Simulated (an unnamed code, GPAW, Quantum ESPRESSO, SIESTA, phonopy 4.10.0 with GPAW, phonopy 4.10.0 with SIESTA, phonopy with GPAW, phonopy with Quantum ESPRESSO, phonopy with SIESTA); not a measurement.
# LaSbTe3 (Pm-3m): zone-centre modes from displaced atoms, part 2 of 3

Aim: the zone-centre modes of LaSbTe3 (Pm-3m) from the forces on displaced atoms, in more than one program.

Quantum ESPRESSO 7.5; DFT LDA, scalar-relativistic, plane waves, JTH PAW pseudopotentials (first level; the others are named where they enter).

So far, highest optical zone-centre mode (no LO-TO term) (cm⁻¹): step 5 (from forces to phonons, Quantum ESPRESSO LDA (own cell)) 140.

The structure was built from a prototype and need not be the compound's stable phase.

### 7. Forces on displaced atoms, GPAW LDA (own cell)

Level of this step: DFT LDA, scalar-relativistic, plane waves, GPAW PAW setups (GPAW).

forces.py reads:

```python
import os
import numpy as np
from ase.io import read, write
from gpaw import GPAW, PW, FermiDirac
from glob import glob
from ase.parallel import parprint, world

def calculator(label):
    return GPAW(mode=PW(600), xc='LDA', kpts={'size': (6, 6, 6), 'gamma': True}, occupations=FermiDirac(0.1),
                convergence={'forces': 1e-4, 'density': 1e-7}, maxiter=200, txt=label + '.txt')

forces = []
for name in sorted(glob('POSCAR-*')):
    atoms = read(name, format='vasp')
    atoms.calc = calculator(name.replace('POSCAR', 'disp'))
    forces.append(atoms.get_forces())
    parprint(name, 'energy', round(atoms.get_potential_energy(), 6), 'eV  largest force', round(float(abs(forces[-1]).max()), 5), 'eV/A', flush=True)
if world.rank == 0:
    np.save('forces.npy', np.array(forces))
```

POSCAR reads:

```
La Sb Te
 1.0000000000000000
     5.5590572999999992    0.0000000000000000    0.0000000000000000
     0.0000000000000000    5.5590572999999992    0.0000000000000000
     0.0000000000000000    0.0000000000000000    5.5590572999999992
 La  Sb  Te 
   1   1   3
Direct
  0.0000000000000000  0.0000000000000000  0.0000000000000000
  0.5000000000000000  0.5000000000000000  0.5000000000000000
  0.5000000000000000  0.5000000000000000  0.0000000000000000
  0.5000000000000000  0.0000000000000000  0.5000000000000000
  0.0000000000000000  0.5000000000000000  0.5000000000000000
```

displace.py reads:

```python
import phonopy
from phonopy.interface.calculator import read_crystal_structure, write_supercells_with_displacements

cell, info = read_crystal_structure('POSCAR', interface_mode='vasp')
ph = phonopy.Phonopy(cell, supercell_matrix=[1, 1, 1], primitive_matrix='P')
ph.generate_displacements(distance=0.03)
write_supercells_with_displacements('vasp', ph.supercell, ph.supercells_with_displacements)
ph.save('phonopy_disp.yaml')
print(len(ph.supercells_with_displacements), 'displaced supercells of', len(ph.supercell), 'atoms')
```

Started as:

```sh
> python displace.py
> mpirun -n 4 gpaw python forces.py
```

Output:

```text
POSCAR-001 energy -23.374605 eV  largest force 0.06857 eV/A
POSCAR-002 energy -23.373791 eV  largest force 0.09806 eV/A
POSCAR-003 energy -23.372569 eV  largest force 0.14232 eV/A
```

Worked out from the results:

| Property | Result |
| --- | --- |
| net force left over, by displaced cell | 0, 0, 0 eV/Å |

The largest force components lie between 0.069 and 0.14 eV/Å.

### 8. From forces to phonons, GPAW LDA (own cell)

phonons.py reads:

```python
import numpy as np
import phonopy

ph = phonopy.load('phonopy_disp.yaml', produce_fc=False, is_nac=False)
f = np.load('forces.npy')
ph.forces = f - f.mean(axis=1, keepdims=True)
ph.produce_force_constants()
ph.symmetrize_force_constants()
ph.run_qpoints([[0, 0, 0]])
print('THz', np.round(ph.qpoints.frequencies[0], 3))
ph.set_irreps([0, 0, 0], degeneracy_tolerance=0.05)
ph.show_irreps()
```

Started as:

```sh
> python phonons.py
```

Output:

```text
THz [-2.889 -2.889 -2.889 -2.086 -2.086 -2.086 -1.536 -1.536 -1.536 -0.
  0.     0.     4.159  4.159  4.159]

-------------------------------
  Irreducible representations
-------------------------------
q-point: [0. 0. 0.]
Point group: m-3m
Point group at q-point: m-3m

Original rotation matrices:

     1         2         3         4         5         6
 --------  --------  --------  --------  --------  --------
  1  0  0  -1  0  0   0 -1  0   0  1  0  -1  0  0   1  0  0
  0  1  0   0 -1  0   1  0  0  -1  0  0   0 -1  0   0  1  0
  0  0  1   0  0 -1   0  0  1   0  0 -1   0  0  1   0  0 -1

     7         8         9        10        11        12
 --------  --------  --------  --------  --------  --------
  0  1  0   0 -1  0   1  0  0  -1  0  0   0 -1  0   0  1  0
 -1  0  0   1  0  0   0 -1  0   0  1  0  -1  0  0   1  0  0
  0  0  1   0  0 -1   0  0 -1   0  0  1   0  0 -1   0  0  1

    13        14        15        16        17        18
 --------  --------  --------  --------  --------  --------
 -1  0  0   1  0  0   0  1  0   0 -1  0   0  0  1   0  0 -1
  0  1  0   0 -1  0   1  0  0  -1  0  0   1  0  0  -1  0  0
  0  0 -1   0  0  1   0  0 -1   0  0  1   0  1  0   0 -1  0

    19        20        21        22        23        24
 --------  --------  --------  --------  --------  --------
  0  0  1   0  0 -1   0  0  1   0  0 -1   0  0  1   0  0 -1
  0 -1  0   0  1  0  -1  0  0   1  0  0   0  1  0   0 -1  0
  1  0  0  -1  0  0   0 -1  0   0  1  0  -1  0  0   1  0  0

    25        26        27        28        29        30
 --------  --------  --------  --------  --------  --------
  0  0 -1   0  0  1   0  0 -1   0  0  1   0  0 -1   0  0  1
  1  0  0  -1  0  0   0 -1  0   0  1  0  -1  0  0   1  0  0
  0 -1  0   0  1  0  -1  0  0   1  0  0   0  1  0   0 -1  0

    31        32        33        34        35        36
 --------  --------  --------  --------  --------  --------
  0  0 -1   0  0  1   0  1  0   0 -1  0   1  0  0  -1  0  0
[...]
37        38        39        40        41        42
 --------  --------  --------  --------  --------  --------
[...]
43        44        45        46        47        48
 --------  --------  --------  --------  --------  --------
[...]
Transformation matrix:

 1.000  0.000  0.000
 0.000  1.000  0.000
 0.000  0.000  1.000

Rotation matrices after transformation matrix:

     E         i        C4        S4       C4^2       sgh
 --------  --------  --------  --------  --------  --------
[...]
C4        S4       C4^2       sgh       C2        sgd
 --------  --------  --------  --------  --------  --------
[...]
C4^2       sgh       C2        sgd       C3        S6
 --------  --------  --------  --------  --------  --------
[...]
C2        sgd       C3        S6        C4        S4
 --------  --------  --------  --------  --------  --------
[...]
C3        S6        C2        sgd       C3        S6
 --------  --------  --------  --------  --------  --------
[...]
C4        S4        C3        S6        C4        S4
 --------  --------  --------  --------  --------  --------
[...]
0  1  0   0 -1  0   0  0  1   0  0 -1   0  0  1   0  0 -1
  1  0  0  -1  0  0   1  0  0  -1  0  0   0 -1  0   0  1  0

    C3        S6        C2        sgd       C3        S6
 --------  --------  --------  --------  --------  --------
  0 -1  0   0  1  0  -1  0  0   1  0  0   0 -1  0   0  1  0
  0  0  1   0  0 -1   0  0  1   0  0 -1   0  0 -1   0  0  1
 -1  0  0   1  0  0   0  1  0   0 -1  0   1  0  0  -1  0  0

    C2        sgd       C3        S6        C4        S4
 --------  --------  --------  --------  --------  --------
 -1  0  0   1  0  0   0  1  0   0 -1  0   1  0  0  -1  0  0
  0  0 -1   0  0  1   0  0 -1   0  0  1   0  0 -1   0  0  1
  0 -1  0   0  1  0  -1  0  0   1  0  0   0  1  0   0 -1  0

Character table:

  1 (  -2.889): T1u
    ( 3,   0.0) ( 3, 180.0) ( 1,   0.0) ( 1, 180.0) ( 1, 180.0) ( 1,   0.0)
    ( 1,   0.0) ( 1, 180.0) ( 1, 180.0) ( 1,   0.0) ( 1, 180.0) ( 1,   0.0)
    ( 1, 180.0) ( 1,   0.0) ( 1, 180.0) ( 1,   0.0) ( 0,   0.0) ( 0,   0.0)
    ( 1, 180.0) ( 1,   0.0) ( 0,   0.0) ( 0,   0.0) ( 1,   0.0) ( 1, 180.0)
    ( 0,   0.0) ( 0,   0.0) ( 1, 180.0) ( 1,   0.0) ( 0,   0.0) ( 0,   0.0)
    ( 1,   0.0) ( 1, 180.0) ( 0,   0.0) ( 0,   0.0) ( 1,   0.0) ( 1, 180.0)
    ( 0,   0.0) ( 0,   0.0) ( 1, 180.0) ( 1,   0.0) ( 0,   0.0) ( 0,   0.0)
    ( 1, 180.0) ( 1,   0.0) ( 0,   0.0) ( 0,   0.0) ( 1,   0.0) ( 1, 180.0)

  4 (  -2.086): T2u
    ( 3,   0.0) ( 3, 180.0) ( 1, 180.0) ( 1,   0.0) ( 1, 180.0) ( 1,   0.0)
    ( 1, 180.0) ( 1,   0.0) ( 1, 180.0) ( 1,   0.0) ( 1,   0.0) ( 1, 180.0)
    ( 1, 180.0) ( 1,   0.0) ( 1,   0.0) ( 1, 180.0) ( 0,   0.0) ( 0,   0.0)
    ( 1,   0.0) ( 1, 180.0) ( 0,   0.0) ( 0,   0.0) ( 1, 180.0) ( 1,   0.0)
    ( 0,   0.0) ( 0,   0.0) ( 1,   0.0) ( 1, 180.0) ( 0,   0.0) ( 0,   0.0)
    ( 1, 180.0) ( 1,   0.0) ( 0,   0.0) ( 0,   0.0) ( 1, 180.0) ( 1,   0.0)
    ( 0,   0.0) ( 0,   0.0) ( 1,   0.0) ( 1, 180.0) ( 0,   0.0) ( 0,   0.0)
    ( 1,   0.0) ( 1, 180.0) ( 0,   0.0) ( 0,   0.0) ( 1, 180.0) ( 1,   0.0)

  7 (  -1.536): T1u
[...]
10 (  -0.000): T1u
[...]
13 (   4.159): T1u
    ( 3,   0.0) ( 3, 180.0) ( 1,   0.0) ( 1, 180.0) ( 1, 180.0) ( 1,   0.0)
    ( 1,   0.0) ( 1, 180.0) ( 1, 180.0) ( 1,   0.0) ( 1, 180.0) ( 1,   0.0)
    ( 1, 180.0) ( 1,   0.0) ( 1, 180.0) ( 1,   0.0) ( 0,   0.0) ( 0,   0.0)
    ( 1, 180.0) ( 1,   0.0) ( 0,   0.0) ( 0,   0.0) ( 1,   0.0) ( 1, 180.0)
    ( 0,   0.0) ( 0,   0.0) ( 1, 180.0) ( 1,   0.0) ( 0,   0.0) ( 0,   0.0)
    ( 1,   0.0) ( 1, 180.0) ( 0,   0.0) ( 0,   0.0) ( 1,   0.0) ( 1, 180.0)
    ( 0,   0.0) ( 0,   0.0) ( 1, 180.0) ( 1,   0.0) ( 0,   0.0) ( 0,   0.0)
    ( 1, 180.0) ( 1,   0.0) ( 0,   0.0) ( 0,   0.0) ( 1,   0.0) ( 1, 180.0)
```

Numbers from this step:

| Property | Result |
| --- | --- |
| highest optical zone-centre mode (no LO-TO term) | 138.7 cm⁻¹ |
| lowest optical zone-centre mode | -96.37 cm⁻¹ |

No LO-TO term; unit eigenvectors of the mass-weighted matrix. The modes at Γ (shares of kinetic energy by element, %) (negative means imaginary):

```tsv
mode	frequency (cm⁻¹)	symmetry	La %	Sb %	Te %
1	-96.4	T1u	38	14	49
2	-96.4	T1u	38	14	49
3	-96.4	T1u	38	14	49
4	-69.6	T2u	0	0	100
5	-69.6	T2u	0	0	100
6	-69.6	T2u	0	0	100
7	-51.2	T1u	40	51	8
8	-51.2	T1u	40	51	8
9	-51.2	T1u	40	51	8
10	0.0	T1u	22	19	59
11	0.0	T1u	22	19	59
12	0.0	T1u	22	19	59
13	138.7	T1u	0	16	84
14	138.7	T1u	0	16	84
15	138.7	T1u	0	16	84
```

The highest optical mode goes from 140.4 cm⁻¹ in the first level to 138.7 cm⁻¹, in a cell 0.7 % smaller.

### 9. The two compared: Quantum ESPRESSO LDA JTH PAW 40 (own cell) and GPAW LDA 600 (own cell)

Modes are matched by rank at each shared wavevector, so modes of unlike symmetry can be paired where their order differs.

Worked out from the results:

```yaml
root_mean_square_difference: 1.01 cm⁻¹
largest_difference: 1.63 cm⁻¹
```

Mode numbers are those of the first run; the acoustic modes at Γ are left out. Frequencies side by side, by row:

```tsv
q (reciprocal lattice)	mode	Quantum ESPRESSO LDA JTH PAW 40 (own cell) (cm⁻¹)	GPAW LDA 600 (own cell) (cm⁻¹)
0 0 0	1	-96.94	-96.37
0 0 0	2	-96.94	-96.37
0 0 0	3	-96.94	-96.37
0 0 0	4	-70.42	-69.58
0 0 0	5	-70.42	-69.58
0 0 0	6	-70.42	-69.58
0 0 0	7	-51.82	-51.22
0 0 0	8	-51.82	-51.22
0 0 0	9	-51.82	-51.22
0 0 0	13	140.4	138.7
0 0 0	14	140.4	138.7
0 0 0	15	140.4	138.7
```

The largest difference on the solved modes is 1.63 cm⁻¹, 1.2 % of the first level's highest frequency.

### 10. Relaxing the cell, SIESTA PBEsol TZP

A level has its own equilibrium cell, which is sought here; levels that aren't relaxed below take the first one's cell. Strictly confined atomic orbitals (TZP) keep the basis small; forces then carry an error of the basis and a ripple from the real-space grid.

This step: DFT PBEsol, numerical atomic orbitals (TZP), PseudoDojo norm-conserving pseudopotentials converted to PSML (SIESTA 5.4.2).

relax.py reads:

```python
import os
import numpy as np
from ase.io import read, write
from ase.units import Rydberg
from ase.calculators.siesta import Siesta
from ase.calculators.siesta.parameters import Species
from ase.constraints import FixSymmetry
from ase.optimize import BFGS
from ase.filters import FrechetCellFilter

def calculator(label):
    return Siesta(label='siesta', directory=label, command='mpirun -n 4 siesta < PREFIX.fdf > PREFIX.out', xc='PBEsol', basis_set='TZP',
                  energy_shift=0.02 * Rydberg, mesh_cutoff=800 * Rydberg, spin='non-polarized', pseudo_path=os.path.abspath('pseudo'), symlink_pseudos=True,
                  species=[Species(symbol=e, basis_set='TZP', pseudopotential=e + '.psml') for e in ['La', 'Sb', 'Te']],
                  fdf_arguments={'kgrid.MonkhorstPack': ['6 0 0 0.0', '0 6 0 0.0', '0 0 6 0.0'], 'SCF.DM.Tolerance': 1e-6, 'MaxSCFIterations': 200, 'SCF.MustConverge': True,
                                 'ElectronicTemperature': '0.1 eV', 'SCF.Mixer.Weight': 0.2, 'SCF.Mixer.History': 8, 'Diag.ParallelOverK': True,
                                 'Grid.CellSampling': ['0.5 0.5 0.0', '0.5 0.0 0.5', '0.0 0.5 0.5']})

atoms = read('POSCAR')
atoms.set_constraint(FixSymmetry(atoms, symprec=1e-3))
atoms.calc = calculator('relax')
opt = BFGS(FrechetCellFilter(atoms), trajectory='relax.traj')
if not opt.run(fmax=0.002, steps=80):
    raise RuntimeError('relaxation not converged')
print('cell', atoms.cell.cellpar().round(4), 'volume per atom', round(atoms.get_volume() / len(atoms), 4))
```

POSCAR reads:

```
La Sb Te
 1.0000000000000000
     5.5720311999999970    0.0000000000000000    0.0000000000000000
     0.0000000000000000    5.5720311999999970    0.0000000000000000
     0.0000000000000000    0.0000000000000000    5.5720311999999970
 La  Sb  Te 
   1   1   3
Direct
  0.0000000000000000  0.0000000000000000  0.0000000000000000
  0.5000000000000000  0.5000000000000000  0.5000000000000000
  0.5000000000000000  0.5000000000000000  0.0000000000000000
  0.5000000000000000  0.0000000000000000  0.5000000000000000
  0.0000000000000000  0.5000000000000000  0.5000000000000000
```

Started as:

```sh
> python relax.py
```

Output:

```text
[clock times left out]
Step          Energy          fmax
BFGS:    0   -11962.951612        0.016281
BFGS:    1   -11962.951627        0.014802
BFGS:    2   -11962.951667        0.004701
BFGS:    3   -11962.951668        0.000647
cell [ 5.5698  5.5698  5.5698 90.     90.     90.    ] volume per atom 34.5581
```

No atom moved by 0.005 Å in the relaxation.

Numbers from this step:

```yaml
volume_per_atom: 34.56 Å³
```

Its volume is 0.1 % below that of the first level.

### 11. Forces on displaced atoms, SIESTA PBEsol TZP (own cell)

forces.py reads:

```python
import os
import numpy as np
from ase.io import read, write
from ase.units import Rydberg
from ase.calculators.siesta import Siesta
from ase.calculators.siesta.parameters import Species
from glob import glob

def calculator(label):
    return Siesta(label='siesta', directory=label, command='mpirun -n 4 siesta < PREFIX.fdf > PREFIX.out', xc='PBEsol', basis_set='TZP',
                  energy_shift=0.02 * Rydberg, mesh_cutoff=800 * Rydberg, spin='non-polarized', pseudo_path=os.path.abspath('pseudo'), symlink_pseudos=True,
                  species=[Species(symbol=e, basis_set='TZP', pseudopotential=e + '.psml') for e in ['La', 'Sb', 'Te']],
                  fdf_arguments={'kgrid.MonkhorstPack': ['6 0 0 0.0', '0 6 0 0.0', '0 0 6 0.0'], 'SCF.DM.Tolerance': 1e-6, 'MaxSCFIterations': 200, 'SCF.MustConverge': True,
                                 'ElectronicTemperature': '0.1 eV', 'SCF.Mixer.Weight': 0.2, 'SCF.Mixer.History': 8, 'Diag.ParallelOverK': True,
                                 'Grid.CellSampling': ['0.5 0.5 0.0', '0.5 0.0 0.5', '0.0 0.5 0.5']})

forces = []
for name in sorted(glob('POSCAR-*')):
    atoms = read(name, format='vasp')
    atoms.calc = calculator(name.replace('POSCAR', 'disp'))
    forces.append(atoms.get_forces())
    print(name, 'energy', round(atoms.get_potential_energy(), 6), 'eV  largest force', round(float(abs(forces[-1]).max()), 5), 'eV/A', flush=True)
np.save('forces.npy', np.array(forces))
```

POSCAR reads:

```
La Sb Te
 1.0000000000000000
     5.5698040000000004    0.0000000000000000    0.0000000000000000
     0.0000000000000000    5.5698040000000004    0.0000000000000000
     0.0000000000000000    0.0000000000000000    5.5698040000000004
 La  Sb  Te 
   1   1   3
Direct
  0.0000000000000000  0.0000000000000000  0.0000000000000000
  0.5000000000000000  0.5000000000000000  0.5000000000000000
  0.5000000000000000  0.5000000000000000  0.0000000000000000
  0.5000000000000000  0.0000000000000000  0.5000000000000000
  0.0000000000000000  0.5000000000000000  0.5000000000000000
```

displace.py is that of step 7.

Started as:

```sh
> python displace.py
> python forces.py
```

Output:

```text
POSCAR-001 energy -11962.889718 eV  largest force 0.07938 eV/A
POSCAR-002 energy -11962.887412 eV  largest force 0.23025 eV/A
POSCAR-003 energy -11962.886837 eV  largest force 0.23158 eV/A
```

Numbers from this step:

| Item | Value |
| --- | --- |
| net force left over, by displaced cell | 2.40e-4, 2.30e-4, 2.50e-4 eV/Å |

The largest force components lie between 0.079 and 0.23 eV/Å.

### 12. Force constants by phonopy, SIESTA PBEsol TZP (own cell)

phonons.py is that of step 8.

Started as:

```sh
> python phonons.py
```

Output:

```text
THz [-3.08  -3.08  -3.08  -2.417 -2.417 -2.417 -1.423 -1.423 -1.423 -0.
 -0.     0.     5.642  5.642  5.642]

-------------------------------
  Irreducible representations
-------------------------------
q-point: [0. 0. 0.]
Point group: m-3m
Point group at q-point: m-3m

Original rotation matrices:

     1         2         3         4         5         6
 --------  --------  --------  --------  --------  --------
  1  0  0  -1  0  0   0 -1  0   0  1  0  -1  0  0   1  0  0
  0  1  0   0 -1  0   1  0  0  -1  0  0   0 -1  0   0  1  0
  0  0  1   0  0 -1   0  0  1   0  0 -1   0  0  1   0  0 -1

     7         8         9        10        11        12
 --------  --------  --------  --------  --------  --------
[...]
13        14        15        16        17        18
 --------  --------  --------  --------  --------  --------
[...]
37        38        39        40        41        42
[...]
43        44        45        46        47        48
[...]
Transformation matrix:

 1.000  0.000  0.000
 0.000  1.000  0.000
[...]
C2        sgd       C3        S6        C4        S4
[...]
C3        S6        C2        sgd       C3        S6
[...]
C4        S4        C3        S6        C4        S4
[...]
C3        S6        C2        sgd       C3        S6
 --------  --------  --------  --------  --------  --------
[...]
C2        sgd       C3        S6        C4        S4
 --------  --------  --------  --------  --------  --------
[...]
0  0 -1   0  0  1   0  0 -1   0  0  1   0  0 -1   0  0  1
  0 -1  0   0  1  0  -1  0  0   1  0  0   0  1  0   0 -1  0

Character table:

  1 (  -3.080): T1u
    ( 3,   0.0) ( 3, 180.0) ( 1,   0.0) ( 1, 180.0) ( 1, 180.0) ( 1,   0.0)
    ( 1,   0.0) ( 1, 180.0) ( 1, 180.0) ( 1,   0.0) ( 1, 180.0) ( 1,   0.0)
    ( 1, 180.0) ( 1,   0.0) ( 1, 180.0) ( 1,   0.0) ( 0,   0.0) ( 0,   0.0)
[...]
4 (  -2.417): T2u
[...]
7 (  -1.423): T1u
[...]
10 (  -0.000): T1u
[...]
13 (   5.642): T1u
[...]
( 0,   0.0) ( 0,   0.0) ( 1, 180.0) ( 1,   0.0) ( 0,   0.0) ( 0,   0.0)
    ( 1, 180.0) ( 1,   0.0) ( 0,   0.0) ( 0,   0.0) ( 1,   0.0) ( 1, 180.0)
```

Numbers from this step:

```
highest optical zone-centre mode (no LO-TO term) : 188.2 cm⁻¹
lowest optical zone-centre mode                  : -102.7 cm⁻¹
```

No LO-TO term; unit eigenvectors of the mass-weighted matrix. The modes at Γ (shares of kinetic energy by element, %) (negative means imaginary):

```tsv
mode	frequency (cm⁻¹)	symmetry	La %	Sb %	Te %
1	-102.7	T1u	42	8	51
2	-102.7	T1u	42	8	51
3	-102.7	T1u	42	8	51
4	-80.6	T2u	0	0	100
5	-80.6	T2u	0	0	100
6	-80.6	T2u	0	0	100
7	-47.5	T1u	37	43	20
8	-47.5	T1u	37	43	20
9	-47.5	T1u	37	43	20
10	0.0	T1u	22	19	59
11	0.0	T1u	22	19	59
12	0.0	T1u	22	19	59
13	188.2	T1u	0	30	70
14	188.2	T1u	0	30	70
15	188.2	T1u	0	30	70
```

Displacements in mode 1 (-102.7 cm⁻¹), the largest set to 1:
```
La1  1.00 -0.10  0.02
Sb2  0.46 -0.05  0.01
Te3 -0.81  0.08  0.00
Te4 -0.81 -0.01 -0.02
Te5  0.09  0.08 -0.02
```

Displacements in mode 7 (-47.5 cm⁻¹), the largest set to 1:
```
La1 -0.86 -0.18 -0.02
Sb2  1.00  0.21  0.02
Te3 -0.28 -0.06  0.01
Te4 -0.28  0.11 -0.01
Te5  0.54 -0.06 -0.01
```

The highest optical mode goes from 140 cm⁻¹ in the first level to 188 cm⁻¹, in a cell 0.1 % smaller.

### 13. Side by side: Quantum ESPRESSO LDA JTH PAW 40 (own cell) and SIESTA PBEsol TZP (own cell)

Numbers from this step:

```
root-mean-square difference : 24.71 cm⁻¹
largest difference          : 47.82 cm⁻¹
```

Optical modes, paired by symmetry label. Frequencies side by side, by row:

```tsv
q (reciprocal lattice)	mode	Quantum ESPRESSO LDA JTH PAW 40 (own cell) (cm⁻¹)	SIESTA PBEsol TZP (own cell) (cm⁻¹)
0 0 0	1	-96.94	-102.7
0 0 0	2	-96.94	-102.7
0 0 0	3	-96.94	-102.7
0 0 0	4	-70.42	-80.61
0 0 0	5	-70.42	-80.61
0 0 0	6	-70.42	-80.61
0 0 0	7	-51.82	-47.48
0 0 0	8	-51.82	-47.48
0 0 0	9	-51.82	-47.48
0 0 0	13	140.4	188.2
0 0 0	14	140.4	188.2
0 0 0	15	140.4	188.2
```

The largest difference on the solved modes is 47.8 cm⁻¹, 34 % of the first level's highest frequency, on a mode that goes from 140 to 188 cm⁻¹.

[end of part 2 of 3]

[Host names and launcher messages were left out of these logs when they were recorded.]

[Logs are printed without paths, hosts, clocks, repeated set-up lines and the standing remarks that a program may print on its own settings, such as how far it seeks lower states.]

[Hosts, paths, dates, database ids (printed as entryN), source tags and the programs' standing remarks are cut or masked in the printed files.]
